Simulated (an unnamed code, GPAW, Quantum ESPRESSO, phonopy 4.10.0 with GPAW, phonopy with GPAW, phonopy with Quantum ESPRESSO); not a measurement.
# BiH3 (Pm-3m): converging finite-displacement phonons, part 3 of 3

Aim: how the phonons of BiH3 (Pm-3m) from displaced cells move with one setting.

Quantum ESPRESSO 7.5; DFT LDA, scalar-relativistic, plane waves, JTH PAW pseudopotentials (first level; the others are named where they enter).

So far, highest optical zone-centre mode (no LO-TO term) (cm⁻¹): step 5 (force constants by phonopy, Quantum ESPRESSO LDA (own cell)) 462; step 7 (from forces to phonons, grid spacing 0.13 Å, LDA, phonopy 4.10.0 with GPAW) 382; step 16 (force constants by phonopy, grid spacing 0.2 Å, LDA, phonopy 4.10.0 with GPAW) 140.

The structure was built from a prototype and need not be the compound's stable phase.

### 18. Forces on displaced atoms, grid spacing 0.17 Å

Level of this step: DFT LDA, scalar-relativistic, numerical atomic orbitals (szp(dzp)), GPAW PAW setups (GPAW).

The input, forces.py:

```python
import os
import numpy as np
from ase.io import read, write
from gpaw import GPAW, FermiDirac
from glob import glob
from ase.parallel import parprint, world

def calculator(label):
    return GPAW(mode='lcao', basis='szp(dzp)', h=0.17, xc='LDA', kpts={'size': (10, 10, 10), 'gamma': True},
                occupations=FermiDirac(0.1), convergence={'density': 1e-7}, maxiter=200, txt=label + '.txt')

forces = []
for name in sorted(glob('POSCAR-*')):
    atoms = read(name, format='vasp')
    atoms.calc = calculator(name.replace('POSCAR', 'disp'))
    forces.append(atoms.get_forces())
    parprint(name, 'energy', round(atoms.get_potential_energy(), 6), 'eV  largest force', round(float(abs(forces[-1]).max()), 5), 'eV/A', flush=True)
if world.rank == 0:
    np.save('forces.npy', np.array(forces))
```

The input, POSCAR:

```
Bi H 
 1.0000000000000000
     4.1224693000000006    0.0000000000000000    0.0000000000000000
     0.0000000000000000    4.1224693000000006    0.0000000000000000
     0.0000000000000000    0.0000000000000000    4.1224693000000006
 Bi  H  
   1   3
Direct
  0.0000000000000000  0.0000000000000000  0.0000000000000000
  0.5000000000000000  0.0000000000000000  0.0000000000000000
  0.0000000000000000  0.5000000000000000  0.0000000000000000
  0.0000000000000000  0.0000000000000000  0.5000000000000000
```

The input, displace.py:

```python
import phonopy
from phonopy.interface.calculator import read_crystal_structure, write_supercells_with_displacements

cell, info = read_crystal_structure('POSCAR', interface_mode='vasp')
ph = phonopy.Phonopy(cell, supercell_matrix=[1, 1, 1], primitive_matrix='P')
ph.generate_displacements(distance=0.02)
write_supercells_with_displacements('vasp', ph.supercell, ph.supercells_with_displacements)
ph.save('phonopy_disp.yaml')
print(len(ph.supercells_with_displacements), 'displaced supercells of', len(ph.supercell), 'atoms')
```

Run with:

```bash
> python displace.py
> mpirun -n 4 gpaw python forces.py
```

Output:

```text
POSCAR-001 energy -12.079774 eV  largest force 0.12209 eV/A
POSCAR-002 energy -12.079344 eV  largest force 0.08805 eV/A
```

The largest force components lie between 0.088 and 0.12 eV/Å. The forces don't sum to zero: up to 0.017 eV/Å is left over, a ripple of the grid that the frequencies inherit.

### 19. Force constants by phonopy, grid spacing 0.17 Å

The input, phonons.py:

```python
import numpy as np
import phonopy

ph = phonopy.load('phonopy_disp.yaml', produce_fc=False, is_nac=False)
f = np.load('forces.npy')
ph.forces = f - f.mean(axis=1, keepdims=True)
ph.produce_force_constants()
ph.symmetrize_force_constants()
ph.run_qpoints([[0, 0, 0]])
print('THz', np.round(ph.qpoints.frequencies[0], 3))
ph.set_irreps([0, 0, 0], degeneracy_tolerance=0.05)
ph.show_irreps()
```

Run with:

```bash
> python phonons.py
```

Output:

```text
THz [-37.504 -37.504 -37.504  -0.     -0.      0.     11.739  11.739  11.739
  13.443  13.443  13.443]

-------------------------------
  Irreducible representations
-------------------------------
q-point: [0. 0. 0.]
Point group: m-3m
Point group at q-point: m-3m

Original rotation matrices:

     1         2         3         4         5         6
 --------  --------  --------  --------  --------  --------
  1  0  0  -1  0  0   0 -1  0   0  1  0  -1  0  0   1  0  0
  0  1  0   0 -1  0   1  0  0  -1  0  0   0 -1  0   0  1  0
  0  0  1   0  0 -1   0  0  1   0  0 -1   0  0  1   0  0 -1

     7         8         9        10        11        12
 --------  --------  --------  --------  --------  --------
[...]
13        14        15        16        17        18
 --------  --------  --------  --------  --------  --------
[...]
37        38        39        40        41        42
[...]
43        44        45        46        47        48
[...]
Transformation matrix:

 1.000  0.000  0.000
 0.000  1.000  0.000
[...]
C4^2       sgh       C2        sgd       C3        S6
[...]
C2        sgd       C3        S6        C4        S4
[...]
C3        S6        C2        sgd       C3        S6
[...]
C4        S4        C3        S6        C4        S4
[...]
C3        S6        C2        sgd       C3        S6
 --------  --------  --------  --------  --------  --------
[...]
C2        sgd       C3        S6        C4        S4
 --------  --------  --------  --------  --------  --------
[...]
0  0 -1   0  0  1   0  0 -1   0  0  1   0  0 -1   0  0  1
  0 -1  0   0  1  0  -1  0  0   1  0  0   0  1  0   0 -1  0

Character table:

  1 ( -37.504): T1u
    ( 3,   0.0) ( 3, 180.0) ( 1,   0.0) ( 1, 180.0) ( 1, 180.0) ( 1,   0.0)
    ( 1,   0.0) ( 1, 180.0) ( 1, 180.0) ( 1,   0.0) ( 1, 180.0) ( 1,   0.0)
    ( 1, 180.0) ( 1,   0.0) ( 1, 180.0) ( 1,   0.0) ( 0,   0.0) ( 0,   0.0)
[...]
4 (  -0.000): T1u
[...]
7 (  11.739): T2u
[...]
10 (  13.443): T1u
[...]
( 0,   0.0) ( 0,   0.0) ( 1, 180.0) ( 1,   0.0) ( 0,   0.0) ( 0,   0.0)
    ( 1, 180.0) ( 1,   0.0) ( 0,   0.0) ( 0,   0.0) ( 1,   0.0) ( 1, 180.0)
```

The highest optical mode goes from 462 cm⁻¹ in the first run to 448 cm⁻¹ in the same cell.

### 20. The two compared: Quantum ESPRESSO LDA JTH PAW 40 (own cell) and GPAW LDA szp(dzp), h 0.17

Worked out from the results:

| Item | Value |
| --- | --- |
| root-mean-square difference | 32.15 cm⁻¹ |
| largest difference | 53.33 cm⁻¹ |

Optical modes, paired by symmetry label. Frequencies side by side, by row:

```csv
q (reciprocal lattice),mode,Quantum ESPRESSO LDA JTH PAW 40 (own cell) (cm⁻¹),"GPAW LDA szp(dzp), h 0.17 (cm⁻¹)"
0 0 0,1,-1243,-1251
0 0 0,2,-1243,-1251
0 0 0,3,-1243,-1251
0 0 0,7,444.9,391.6
0 0 0,8,444.9,391.6
0 0 0,9,444.9,391.6
0 0 0,10,462.2,448.4
0 0 0,11,462.2,448.4
0 0 0,12,462.2,448.4
```

The largest difference on the solved modes is 53.3 cm⁻¹, 4.3 % of the first level's largest frequency in size, on a mode that goes from 445 to 392 cm⁻¹.

### 21. All levels side by side

Results are set side by side.

Optical modes at the zone centre, no LO-TO term. Levels:

```csv
level,volume (Å³/atom),highest (cm⁻¹),median (cm⁻¹),lowest optical (cm⁻¹),imaginary modes
Quantum ESPRESSO LDA JTH PAW 40 (own cell),17.52,462.2,444.9,-1243,3
"GPAW LDA szp(dzp), h 0.13",17.52,382.1,315.4,-1284,3
"GPAW LDA szp(dzp), h 0.28",17.52,-902.9,-2621,-2860,9
"GPAW LDA szp(dzp), h 0.24",17.52,-902.9,-2621,-2860,9
"GPAW LDA szp(dzp), h 0.2",17.52,140.4,-355.8,-1428,6
"GPAW LDA szp(dzp), h 0.17",17.52,448.4,391.6,-1251,3
```

The highest mode spans -902.9 to 462.2 cm⁻¹ over the rows.

### 22. Outcome

```
space group after relaxation                                                : Pm-3m
highest and lowest optical mode, Quantum ESPRESSO LDA JTH PAW 40 (own cell) : 462 and -1243 cm⁻¹
highest and lowest optical mode, GPAW LDA szp(dzp), h 0.13                  : 382 and -1284 cm⁻¹
highest and lowest optical mode, GPAW LDA szp(dzp), h 0.28                  : -903 and -2860 cm⁻¹
highest and lowest optical mode, GPAW LDA szp(dzp), h 0.24                  : -903 and -2860 cm⁻¹
highest and lowest optical mode, GPAW LDA szp(dzp), h 0.2                   : 140 and -1428 cm⁻¹
highest and lowest optical mode, GPAW LDA szp(dzp), h 0.17                  : 448 and -1251 cm⁻¹
highest optical zone-centre mode (no LO-TO term) (first level)              : 462.2 cm⁻¹
```

In words: No other member holds the modes within 12 cm⁻¹ of h 0.13; the nearest moves one by 76.2 cm⁻¹, so the series doesn't show convergence. Against the plane-wave reference h 0.13 misses by 7.3 % of its largest frequency in size (root mean square), an offset that the series doesn't resolve (program, basis, potentials); h 0.17 comes nearer, at 2.6 %. With Quantum ESPRESSO LDA the optical modes of BiH3 at the zone centre run from 1243i to 462 cm⁻¹, so the structure is a saddle point at this level. Every level has imaginary modes at the zone centre, so this structure is a saddle point. All members share one cell. These are harmonic frequencies at zero temperature: anharmonic shifts and linewidths and thermal expansion are left out. Spin-orbit coupling is left out, which can matter for the heavy elements here. In a metal the frequencies hang on the k mesh and the smearing, most of all near Kohn anomalies. The unnamed code's run uses PAW files made for PBE under another functional. The structure is a hypothetical one, built on a prototype. The electrons are smeared by 0.1 eV in the forces, which acts like an electron temperature; in a metal or semimetal, modes can move by several per cent with it and with the k mesh.

[Host names and launcher messages were left out of these logs when they were recorded.]

[Logs are printed without paths, hosts, clocks, repeated set-up lines and the standing remarks that a program may print on its own settings, such as how far it seeks lower states.]

[Hosts, paths, dates, database ids (printed as entryN), source tags and the programs' standing remarks are cut or masked in the printed files.]
